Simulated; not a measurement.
## Al3GaN4 (alloy, x = 0.25, one random ordering in a cell of 16 atoms, cell built by hand): band edges, effective masses and transport

Aim: where do the bands of Al3GaN4 (alloy, x = 0.25, one random ordering in a cell of 16 atoms, cell built by hand) have their extrema, how heavy are electrons and holes, and what Seebeck coefficient follows?

Method: DFT r2SCAN, scalar-relativistic, plane waves, PAW; PAW set soft_1.

The structure was built from a prototype and need not be the compound's stable phase.

### 1. Starting point

The structure is orthorhombic, space group Amm2 (No. 38). Conventional cell: a = 3.118 Å, b = 6.237 Å, c = 8.820 Å, α = 90.00°, β = 90.00°, γ = 90.00°. Nearest to Al lie 4 N at 1.91 Å. Al has 4 N at 1.91 Å nearest. Ga has 4 N at 1.91 Å nearest. Nearest to N lie 1 Ga at 1.91 Å and 3 Al at 1.91 Å. Nearest to N lie 4 Al at 1.91 Å. N has 2 Ga at 1.91 Å and 2 Al at 1.91 Å nearest. Farther neighbours and most contacts between anions are not listed.

As a file:

```cif
data_structure
_symmetry_space_group_name_H-M 'P 1'
_symmetry_Int_Tables_number 1
_cell_length_a 3.1183
_cell_length_b 5.4011
_cell_length_c 5.4011
_cell_angle_alpha 70.529
_cell_angle_beta 90.000
_cell_angle_gamma 90.000
_cell_volume 85.77
loop_
_atom_site_label
_atom_site_type_symbol
_atom_site_fract_x
_atom_site_fract_y
_atom_site_fract_z
_atom_site_occupancy
Al1 Al 0.00000 0.50000 0.00000 1
Al2 Al 0.50000 0.50000 0.50000 1
Ga3 Ga 0.50000 0.00000 0.00000 1
Al4 Al 0.00000 0.00000 0.50000 1
N5 N 0.50000 0.62500 0.12500 1
N6 N 0.00000 0.62500 0.62500 1
N7 N 0.00000 0.12500 0.12500 1
N8 N 0.50000 0.12500 0.62500 1
```

### 2. A first look on a coarse mesh

A cheap first run: it tells metal from semiconductor and sets the mesh and the occupations of what follows.

File input.yaml:

```yaml
crystal:
  lattice:
    - [3.118341, 0.0, 0.0]
    - [0.0, 3.118341, 4.41]
    - [0.0, -3.118341, 4.41]
  atoms:
    - { symbol: Al, position: [0.0, 0.5, 0.0] }
    - { symbol: Al, position: [0.5, 0.5, 0.5] }
    - { symbol: Ga, position: [0.5, 0.0, 0.0] }
    - { symbol: Al, position: [0.0, 0.0, 0.5] }
    - { symbol: "N", position: [0.5, 0.625, 0.125] }
    - { symbol: "N", position: [0.0, 0.625, 0.625] }
    - { symbol: "N", position: [0.0, 0.125, 0.125] }
    - { symbol: "N", position: [0.5, 0.125, 0.625] }
kpoints:
  mp_grid: { grid: [6, 4, 4] }
hamiltonian:
  xc: r2scan
  pseudopotentials: { kind: paw, paw: { folder: soft_1 } }
scf:
  occupations: { method: gaussian, width: 0.1 }
output:
  forces: true
  stress: true
  eigenvalues: true
basis:
  ecutwfc: 600.0
```

The run is started by

```
$ dft run input.yaml --threads 4 --pin off --max-ram 10240MiB --backend cpu --events-out ev --progress --plain --runs-dir out
```

Numbers of over 12 decimals in the logs are rounded to 6 here.

Output:

```text
Engine: dft, x86_64-unknown-linux-gnu
Pseudopotentials: kind: paw
Pseudopotential: Al, paw, valence charge 3, recommended cutoff 500 eV (meta_gga), soft_1/Al.paw
Pseudopotential: Ga, paw, valence charge 13, recommended cutoff 500 eV (meta_gga), soft_1/Ga.paw
Pseudopotential: N, paw, valence charge 5, recommended cutoff 500 eV (meta_gga), soft_1/N.paw
Functional definition: r2SCAN
  parameter k0 = 0.174
  parameter k1 = 0.065
  parameter a1 = 4.9479
  exchange = r2scan_x(k0 = k0, k1 = k1, a1 = a1)
  correlation = r2scan_c
Crystal: 8 atoms, lattice volume = 85.766 Å³
Basis set: ecut = 600 eV, 2885 PW (Γ), exchange–correlation on 100×180×180 points (64 copies of the dense FFT grid, shifted against one another)
Bands: 29, of which v1, the nominal top of the filled ones, is band 21 counted from 1 (20 counted from 0)
Symmetry: 4 space group operations
Space group: Amm2 (ITA 38), of the structure as read, at distance tolerance 4.4e-5 Å
k-points: 28 of 96 (time reversal used)
Non-local potential: Al, projectors of the file, l = 0: 2, l = 1: 2, l = 2: 1
Non-local potential: Ga, projectors of the file, l = 0: 2, l = 1: 2, l = 2: 3, l = 3: 1
Non-local potential: N, projectors of the file, l = 0: 2, l = 1: 2, l = 2: 1
PAW form: soft (Blöchl's): semilocal exchange-correlation on the pseudo side does not see the compensation charge
PAW frozen core: Al, regenerated for the run's functional (the file was generated under x = pbe(κ = 0.804, μ = 0.219515), c = pbe(β = 0.066725))
PAW frozen core: Ga, regenerated for the run's functional (the file was generated under x = pbe(κ = 0.804, μ = 0.219515), c = pbe(β = 0.066725))
PAW frozen core: N, regenerated for the run's functional (the file was generated under x = pbe(κ = 0.804, μ = 0.219515), c = pbe(β = 0.066725))
PAW one-centre angular grid: Al, 302 points (default); XC on 160 Gauss nodes
PAW one-centre angular grid: Ga, 590 points (default); XC on 160 Gauss nodes
PAW one-centre angular grid: N, 302 points (default); XC on 160 Gauss nodes
Initial density: superposition of atomic densities (chi_scale 0.1, normalization cell, long waves kept (reshape's long-wave potential 0.11 eV rms))
Initial wavefunctions: pseudopotential atomic-orbital guess
Functional: x = r2scan, c = r2scan; τ floored in thin density (d = 2e-4 eV/Å³)
SCF iter   1: F=—  HF=-6965.119538 eV  |F-HF|=—  |Δ(HF+E_count)|=         —  Δρ=1.31e-1  dr2=1.59e1  dr2_τ=1.78e0  ethr=3.10e-3  ⟨swp⟩=6.4  Hψ=3743  notcnv=0  defer=4
preconditioner: auto → Resta (q_TF=auto, 2.422 Å⁻¹)  ε∞=3.4  [insulator: Δε(μ)=4.706 eV  Ē_g=16.907 eV  σ=0.100 eV  W_gap=1.00  n_scr=22 (ndim 8)  ℏωp=26.0 eV  f_vac=0.000  D(μ)=0.00/eV (n_scr^D=0)  ε∞_Penn≈3.4]
SCF iter   2: F=—  HF=-6961.338679 eV  |F-HF|=—  |Δ(HF+E_count)|=    3.78e0  Δρ=4.98e-2  dr2=1.40e0  dr2_τ=3.11e-1  ethr=3.10e-3  ⟨swp⟩=3.0  Hψ=1880  notcnv=0  defer=96
SCF iter   3: F=—  HF=-6961.589327 eV  |F-HF|=—  |Δ(HF+E_count)|=   2.51e-1  Δρ=2.26e-2  dr2=3.10e-1  dr2_τ=1.69e-2  ethr=3.10e-3  ⟨swp⟩=3.0  Hψ=1148  notcnv=0  defer=68
automatic band count: iteration 3 solves 28 bands in place of 29: the levels show a gap, and the empty bands left out lie too high to hold charge; the band table lists the bands solved (type scf.n_extra_bands for more)
SCF iter   4: F=—  HF=-6961.601052 eV  |F-HF|=—  |Δ(HF+E_count)|=   1.17e-2  Δρ=3.79e-3  dr2=5.66e-3  dr2_τ=4.25e-4  ethr=7.37e-4  ⟨swp⟩=3.0  Hψ=1431  notcnv=0  defer=68
SCF iter   5: F=—  HF=-6961.603084 eV  |F-HF|=—  |Δ(HF+E_count)|=   2.03e-3  Δρ=1.06e-3  dr2=9.01e-4  dr2_τ=8.33e-5  ethr=1.35e-5  ⟨swp⟩=2.0  Hψ=1290  notcnv=0  defer=68
SCF iter   6: F=—  HF=-6961.602594 eV  |F-HF|=—  |Δ(HF+E_count)|=   4.89e-4  Δρ=3.82e-4  dr2=1.56e-4  dr2_τ=8.90e-6  ethr=2.14e-6  ⟨swp⟩=2.0  Hψ=1306  notcnv=0  defer=68
SCF iter   7: F=—  HF=-6961.602575 eV  |F-HF|=—  |Δ(HF+E_count)|=   1.98e-5  Δρ=8.28e-5  dr2=3.81e-6  dr2_τ=2.75e-7  ethr=3.71e-7  ⟨swp⟩=2.1  Hψ=1238  notcnv=0  defer=68
SCF iter   8: F=—  HF=-6961.602582 eV  |F-HF|=—  |Δ(HF+E_count)|=   7.30e-6  Δρ=4.15e-5  dr2=1.35e-6  dr2_τ=1.94e-7  ethr=9.08e-9  ⟨swp⟩=2.0  Hψ=1366  notcnv=0  defer=68
SCF iter   9: F=-6961.602581 eV  HF=-6961.602581 eV  |F-HF|=9.49e-9  |Δ(HF+E_count)|=   4.13e-7  Δρ=8.81e-6  dr2=7.57e-8  dr2_τ=3.72e-9  ethr=2.38e-10  ⟨swp⟩=9.7  Hψ=4019  notcnv=0
SCF 1 converged in 9 iterations: F = -6961.602581 eV  dr2 = 7.57e-8
  greatest PAW one-centre occupation: 0.994 electrons in one spin orbital (limit 2), on the Ga atom at site 2 (counted from 0), in its partial waves of l = 2
SCF converged after 9 iterations
Free energy (F): -6961.602581 eV
Harris-Foulkes:  -6961.602581 eV  (|F-HF|=9.49e-9)
Internal energy: -6961.602581 eV  (E = F + TS)
E sigma→0 (E₀):  -6961.602581 eV
Fermi energy:    9.380869 eV
--- Per-component energies (eV) ---
  E_band       = 5.066016
  E_kinetic    = 712.490662
  E_local      = -2633.976043  (includes V_loc(G=0)·N_el)
  E_nonlocal   = 77.615980
  E_hartree    = 1420.973900
  E_xc         = -404.402508
  E_vxc        = -493.266912  (∫ρ·V_xc dr)
  E_paw        = -3956.381217  (= ΣΔE_a)
  E_vpaw       = -526.243626  (= ΣTr[D̂ρ^β])
  E_aug_tail   = 0.000057  (compensation charges beyond the density's cutoff)
  E_vtau       = 26.510229  (kinetic-family band-sum trace: ∫τ·v_τ [+ j·A + Jᵃ·Aᵃ] dr)
  E_ewald      = -2176.971765
  E_core_change = -0.951649  (= ΣΔE_core)
  E_smearing   = -0.000000  (= −TS)
  E_closure    = 0.000000  (closes the sum)
  Σ components = -6961.602581   (vs F -6961.602581, Δ=0.00e0)
--- Forces (eV/Å), atoms counted from 1 ---
  atom   1  Al    -0.00000000     0.05521262     0.00007057
  atom   2  Al     0.00000000     0.00000000     0.03853583
  atom   3  Ga     0.00000000     0.00000000    -0.01901914
  atom   4  Al    -0.00000000    -0.05521262     0.00007057
  atom   5  N      0.00000000    -0.91974986    -0.66059650
  atom   6  N      0.00000000     0.00000000     0.00858030
  atom   7  N      0.00000000     0.00000000     1.29298444
  atom   8  N      0.00000000     0.91974986    -0.66059650
  max |Σ_I F_I| component: 2.96e-5 eV/Å
--- Stress (GPa, compression-positive) ---
       -0.814712       0.000000       0.000000
        0.000000      -0.922617       0.000000
        0.000000       0.000000      -0.971064
  P = ⅓ Tr σ = -0.9028 GPa (-9.028 kbar)
--- Band table (eV; the first three rows and the last of 28) ---
  k-point 0: bands = [... 17 lower, 6.7861, 7.4276, 7.4281, 7.4850, 11.3073, 11.4083, 14.3404, 15.1059, ... 3 higher]
  k-point 1: bands = [... 17 lower, 6.7949, 6.8007, 7.3449, 7.3873, 12.1096, 12.4161, 14.4912, 15.3567, ... 3 higher]
  k-point 2: bands = [... 17 lower, 6.8836, 6.8865, 7.2336, 7.2675, 13.4767, 13.7276, 13.9981, 14.0746, ... 3 higher]
  k-point 27: bands = [... 17 lower, 6.6868, 6.7065, 6.8193, 6.8527, 11.2768, 11.2977, 14.0930, 15.1054, ... 3 higher]
```

Elapsed: 23 s, on 4 threads of Intel Xeon at 2.50GHz (Skylake/Cascade Lake), shared host; peak memory 0.59 GiB.

Reading the cycles: dr2 is the Hartree energy of the density residual (eV), the measure of convergence; HF is the Harris–Foulkes estimate of the energy, which meets the free energy F at convergence.

A gap read on the k-mesh alone can miss the band edges.

This step gave:

```
free energy                         : -6961.6026 eV
pressure                            : -0.9028 GPa
energy per atom                     : -870.2003 eV
volume per atom                     : 10.72 Å³/atom
VBM k                               : 0, 0, 0
CBM k                               : -0.5, -0.5, -0.5
gap on the ground-state mesh        : 3.792 eV
direct gap on the ground-state mesh : 3.822 eV
```

Force by atom:

| atom | x (eV/Å) | y (eV/Å) | z (eV/Å) | size |
| --- | --- | --- | --- | --- |
| Al1 | 0.00 | 0.06 | 0.00 | 0.06 |
| Al2 | 0.00 | 0.00 | 0.04 | 0.04 |
| Ga3 | 0.00 | 0.00 | -0.02 | 0.02 |
| Al4 | 0.00 | -0.06 | 0.00 | 0.06 |
| N5 | 0.00 | -0.92 | -0.66 | 1.13 |
| N6 | 0.00 | 0.00 | 0.01 | 0.01 |
| N7 | 0.00 | 0.00 | 1.29 | 1.29 |
| N8 | 0.00 | 0.92 | -0.66 | 1.13 |

The cell starts near rest (-0.9 GPa), and the mesh shows a gap of 3.79 eV.

### 3. Rough relaxation

The start is far from rest, so a rough relaxation on the coarse mesh comes first.

Changes to input.yaml since step 2:

```diff
@@ -27 +27,6 @@
   ecutwfc: 600.0
+relax:
+  adjacent_minimum: "off"
+  f_tol: 0.05
+  max_steps: 80
+  cell: { stress_tol: 0.5 }
```

Output:

```text
[...]
Crystal: 8 atoms, lattice volume = 85.766 Å³
Basis set: ecut = 600 eV, 2885 PW (Γ), exchange–correlation on 100×180×180 points (64 copies of the dense FFT grid, shifted against one another)
Bands: 29, of which v1, the nominal top of the filled ones, is band 21 counted from 1 (20 counted from 0)
Symmetry: 4 space group operations
[...]
k-points: 28 of 96 (time reversal used)
[...]
SCF iter   1: F=—  HF=-6965.119538 eV  |F-HF|=—  |Δ(HF+E_count)|=         —  Δρ=1.31e-1  dr2=1.59e1  dr2_τ=1.78e0  ethr=3.10e-3  ⟨swp⟩=6.4  Hψ=3743  notcnv=0  defer=4
[...]
SCF iter   9: F=-6961.602581 eV  HF=-6961.602581 eV  |F-HF|=9.47e-9  |Δ(HF+E_count)|=   4.14e-7  Δρ=8.81e-6  dr2=7.57e-8  dr2_τ=3.72e-9  ethr=2.38e-10  ⟨swp⟩=10.7  Hψ=4285  notcnv=0
SCF 1 converged in 9 iterations: F = -6961.602581 eV  dr2 = 7.57e-8
[...]
relax step   1: F+E_penalty+E_count = -6961.60258146 eV  Δ(F+E_penalty+E_count) = +0.000e0 eV  max|allowed force component| = 1.293e0 eV/Å  Δτ_max = 0.0000 Å  P = -0.903 GPa  Ω = 85.766 Å³  (9 SCF iters, dr2 threshold 1.00e-7 eV, accepted)
Crystal: 8 atoms, lattice volume = 85.559 Å³
[...]
iter 1 solved again at ethr=2.36e-5 eV; its pass at ethr=3.10e-3 eV (dr2=9.91e-3 eV) is discarded
[...]
SCF iter   6: F=-6961.667305 eV  HF=-6961.667305 eV  |F-HF|=6.66e-8  |Δ(HF+E_count)|=   2.73e-7  Δρ=1.62e-5  dr2=2.16e-7  dr2_τ=2.46e-8  ethr=1.90e-9  ⟨swp⟩=6.8  Hψ=3704  notcnv=0
SCF 2 converged in 6 iterations: F = -6961.667305 eV  dr2 = 2.16e-7
relax step   2: F+E_penalty+E_count = -6961.66730541 eV  Δ(F+E_penalty+E_count) = -6.472e-2 eV  max|allowed force component| = 5.312e-1 eV/Å  Δτ_max = 0.0279 Å  P = -0.640 GPa  Ω = 85.559 Å³  energy of the carried Pulay correction = +5.177e-5 eV  (6 SCF iters, dr2 threshold 8.00e-7 eV, accepted)
Crystal: 8 atoms, lattice volume = 85.233 Å³
[...]
SCF iter   6: F=-6961.681142 eV  HF=-6961.681142 eV  |F-HF|=4.84e-9  |Δ(HF+E_count)|=   1.01e-7  Δρ=8.31e-6  dr2=5.65e-8  dr2_τ=6.83e-9  ethr=1.90e-9  ⟨swp⟩=5.0  Hψ=3291  notcnv=0
SCF 3 converged in 6 iterations: F = -6961.681142 eV  dr2 = 5.65e-8
relax step   3: F+E_penalty+E_count = -6961.68114187 eV  Δ(F+E_penalty+E_count) = -1.384e-2 eV  max|allowed force component| = 3.720e-2 eV/Å  Δτ_max = 0.0198 Å  P = +0.092 GPa  Ω = 85.233 Å³  energy of the carried Pulay correction = +1.332e-4 eV  (6 SCF iters, dr2 threshold 8.00e-7 eV, accepted)
[...]
SCF iter   3: F=-6961.681008 eV  HF=-6961.681008 eV  |F-HF|=2.72e-10  |Δ(HF+E_count)|=   1.86e-8  Δρ=2.02e-6  dr2=3.12e-9  dr2_τ=3.57e-10  ethr=1.90e-11  ⟨swp⟩=6.6  Hψ=3209  notcnv=0
SCF 4 converged in 3 iterations: F = -6961.681008 eV  dr2 = 3.12e-9
relax step   4: F+E_penalty+E_count = -6961.68100755 eV  Δ(F+E_penalty+E_count) = +1.343e-4 eV  max|allowed force component| = 3.723e-2 eV/Å  Δτ_max = 0.0000 Å  P = +0.092 GPa  Ω = 85.233 Å³  stress off target by 1.90e-1 GPa  SCF on the basis re-selected at this cell (its energy is not comparable with the rows above)  (3 SCF iters)
basis re-selected at this cell: Δ(F+E_penalty+E_count) = +1.343e-4 eV, ΔP = -0.000 GPa vs the last step (what re-selecting the basis moved, of the pressure what is left beyond the Pulay correction that the steps carried, after the strain that the cell walked since its last selection, with what the two solves' SCF thresholds leave and, on support functions, any second-order correction that the steps lacked; it is no m [...]
SCF converged after 3 iterations
Free energy (F): -6961.681008 eV
[...]
Internal energy: -6961.681008 eV  (E = F + TS)
E sigma→0 (E₀):  -6961.681008 eV
Fermi energy:    9.452106 eV
[...]
--- Forces (eV/Å), atoms counted from 1 ---
  atom   1  Al     0.00000000     0.03722910    -0.00146988
  atom   2  Al     0.00000000     0.00000000     0.02335492
  atom   3  Ga    -0.00000000     0.00000000    -0.00597776
  atom   4  Al     0.00000000    -0.03722910    -0.00146988
  atom   5  N     -0.00000000    -0.00950539    -0.00301185
  atom   6  N     -0.00000000     0.00000000    -0.00340555
  atom   7  N     -0.00000000     0.00000000    -0.00496066
  atom   8  N     -0.00000000     0.00950539    -0.00301185
  max |Σ_I F_I| component: 4.75e-5 eV/Å
--- Stress (GPa, compression-positive) ---
        0.190004       0.000000       0.000000
        0.000000       0.041460       0.000000
        0.000000       0.000000       0.043307
  P = ⅓ Tr σ = 0.0916 GPa (0.916 kbar)
--- Band table (eV; the first three rows and the last of 28) ---
  k-point 0: bands = [... 17 lower, 6.8230, 7.4348, 7.4689, 7.5613, 11.4054, 11.4955, 14.3955, 15.1927, ... 4 higher]
  k-point 1: bands = [... 17 lower, 6.8283, 6.8356, 7.3761, 7.4609, 12.2092, 12.4849, 14.5502, 15.4678, ... 4 higher]
  k-point 2: bands = [... 17 lower, 6.9095, 6.9120, 7.2751, 7.3429, 13.5287, 13.8419, 14.0426, 14.2003, ... 4 higher]
  k-point 27: bands = [... 17 lower, 6.6955, 6.7351, 6.9107, 6.9119, 11.3429, 11.3667, 13.9916, 15.1827, ... 4 higher]
--- Relaxed structure (3 steps of the walk, 3 accepted, 1 SCFs on fresh bases) ---
  F+E_penalty+E_count = -6961.68100755 eV   max|allowed force component| = 3.723e-2 eV/Å   (the final SCF, on the basis selected at the relaxed cell)
  cell:  # Å, volume = 85.2333 Å³
    - [3.111953, 0.0, 0.0]
    - [0.0, 3.113178, 4.398883]
    - [0.0, -3.113178, 4.398883]
  atoms:
    - { symbol: Al, position: [0, 0.500273, -0.000219513] }
    - { symbol: Al, position: [0.5, 0.500076, 0.500076] }
    - { symbol: Ga, position: [0.5, -0.000184409, -0.000184409] }
    - { symbol: Al, position: [0, -0.000219513, 0.500273] }
    - { symbol: N, position: [0.5, 0.616961, 0.127513] }
    - { symbol: N, position: [0, 0.625175, 0.625175] }
    - { symbol: N, position: [0, 0.130407, 0.130407] }
    - { symbol: N, position: [0.5, 0.127513, 0.616961] }
```

Run time: 88 s. Hardware: 4 threads; peak memory 0.63 GiB.

The steps of the relaxation:

```
step  energy less that of the first step (eV)  largest force component (eV/Å)  pressure (GPa)  volume (Å³)
   1                                   0.0000                          1.2930           -0.90        85.77
   2                                  -0.0647                          0.5312           -0.64        85.56
   3                                  -0.0786                          0.0372            0.09        85.23
  4*                                  -0.0784                          0.0372            0.09        85.23
```

Relaxation steps marked * repeat the geometry before them on a plane-wave basis chosen anew for their cell, so energy and pressure can jump there.

Forces are held to the 4 operations that the run works with; a distortion that breaks them can't arise in this run.

```
conventional cell, symmetrised  before  after  change
                         a (Å)   3.118  3.112  -0.2 %
                         b (Å)   6.237  6.226  -0.2 %
                         c (Å)   8.820  8.798  -0.3 %
              volume (Å³/atom)   10.72  10.65  -0.6 %
```

The atoms that moved most (Å, as changes of fractional coordinates times the final cell):

```csv
atom,dx,dy,dz,length
N7,0.000,0.000,0.048,0.048
N5,0.000,-0.033,-0.024,0.041
N8,0.000,0.033,-0.024,0.041
```

Final coordinates:

```xyz
8
Lattice="3.1120 0.0000 0.0000 0.0000 3.1132 4.3989 0.0000 -3.1132 4.3989" Properties=species:S:1:pos:R:3 pbc="T T T"
Al    0.0000    1.5581    2.1997
Al    1.5560    0.0000    4.3995
Ga    1.5560    0.0000   -0.0016
Al    0.0000   -1.5581    2.1997
N     1.5560    1.5237    3.2749
N     0.0000    0.0000    5.5001
N     0.0000    0.0000    1.1473
N     1.5560   -1.5237    3.2749
```

This step gave:

* free energy: -6961.6810 eV
* pressure: 0.09159 GPa
* energy per atom: -870.2101 eV
* volume per atom: 10.65 Å³/atom
* gap on the ground-state mesh: 3.782 eV
* direct gap on the ground-state mesh: 3.844 eV

The relaxation ends with a largest force component of 0.037 eV/Å and a pressure of 0.09 GPa.

### 4. Relaxing the structure

Band edges move by tens of meV for each per cent of volume, so cell and ions are relaxed before anything is read from the bands.

File input.yaml:

```yaml
crystal:
  lattice:
    - [3.1119529551, 0.0, 0.0]
    - [0.0, 3.1131780573, 4.3988830645]
    - [0.0, -3.1131780573, 4.3988830645]
  atoms:
    - { symbol: Al, position: [0.0, 0.5002725908, -0.0002195132] }
    - { symbol: Al, position: [0.5, 0.500075621, 0.500075621] }
    - { symbol: Ga, position: [0.5, -0.0001844091, -0.0001844091] }
    - { symbol: Al, position: [0.0, -0.0002195132, 0.5002725908] }
    - { symbol: "N", position: [0.5, 0.6169612175, 0.1275125446] }
    - { symbol: "N", position: [0.0, 0.62517472, 0.62517472] }
    - { symbol: "N", position: [0.0, 0.1304072284, 0.1304072284] }
    - { symbol: "N", position: [0.5, 0.1275125446, 0.6169612175] }
kpoints:
  mp_grid: { grid: [6, 4, 4] }
hamiltonian:
  xc: r2scan
  pseudopotentials: { kind: paw, paw: { folder: soft_1 } }
scf:
  occupations: { method: gaussian, width: 0.02 }
output:
  forces: true
  stress: true
  eigenvalues: true
basis:
  ecutwfc: 600.0
relax:
  adjacent_minimum: "off"
  f_tol: 0.005
  max_steps: 80
  cell: { stress_tol: 0.05 }
```

Output:

```text
[...]
Crystal: 8 atoms, lattice volume = 85.233 Å³
Basis set: ecut = 600 eV, 2885 PW (Γ), exchange–correlation on 100×180×180 points (64 copies of the dense FFT grid, shifted against one another)
Bands: 29, of which v1, the nominal top of the filled ones, is band 21 counted from 1 (20 counted from 0)
Symmetry: 4 space group operations
[...]
atoms:
    - { symbol: Al, position: [0, 0.500484, -0.00040811] }
    - { symbol: Al, position: [0.5, 0.500147, 0.500147] }
    - { symbol: Ga, position: [0.5, -0.000162978, -0.000162978] }
    - { symbol: Al, position: [0, -0.00040811, 0.500484] }
    - { symbol: N, position: [0.5, 0.616901, 0.127510] }
    - { symbol: N, position: [0, 0.625108, 0.625108] }
    - { symbol: N, position: [0, 0.130422, 0.130422] }
    - { symbol: N, position: [0.5, 0.127510, 0.616901] }
[key lines of the parts left out:]
SCF converged after 4 iterations
Free energy (F): -6961.681090 eV
Fermi energy:    9.448902 eV
P = ⅓ Tr σ = 0.0045 GPa (0.045 kbar)
```

Run time: 86 s. Hardware: 4 threads; peak memory 0.64 GiB; 2.6 min of CPU time.

Little changed from the start: no atom moved by 0.005 Å and no cell edge by 0.1 %.

This step gave:

```
free energy                         : -6961.6811 eV
pressure                            : 0.004472 GPa
volume per atom                     : 10.66 Å³/atom
direct gap on the ground-state mesh : 3.842 eV
```

(Part 1 of 3 ends here.)

[Launcher and loader lines and one remark on files are left out of these logs.]

[Logs are printed without paths, hosts, clocks, repeated set-up lines and the standing remarks that a program may print on its own settings, such as how far it seeks lower states.]

[Hosts, paths, dates, database ids (printed as entryN), source tags and the programs' standing remarks are cut or masked in the printed files.]
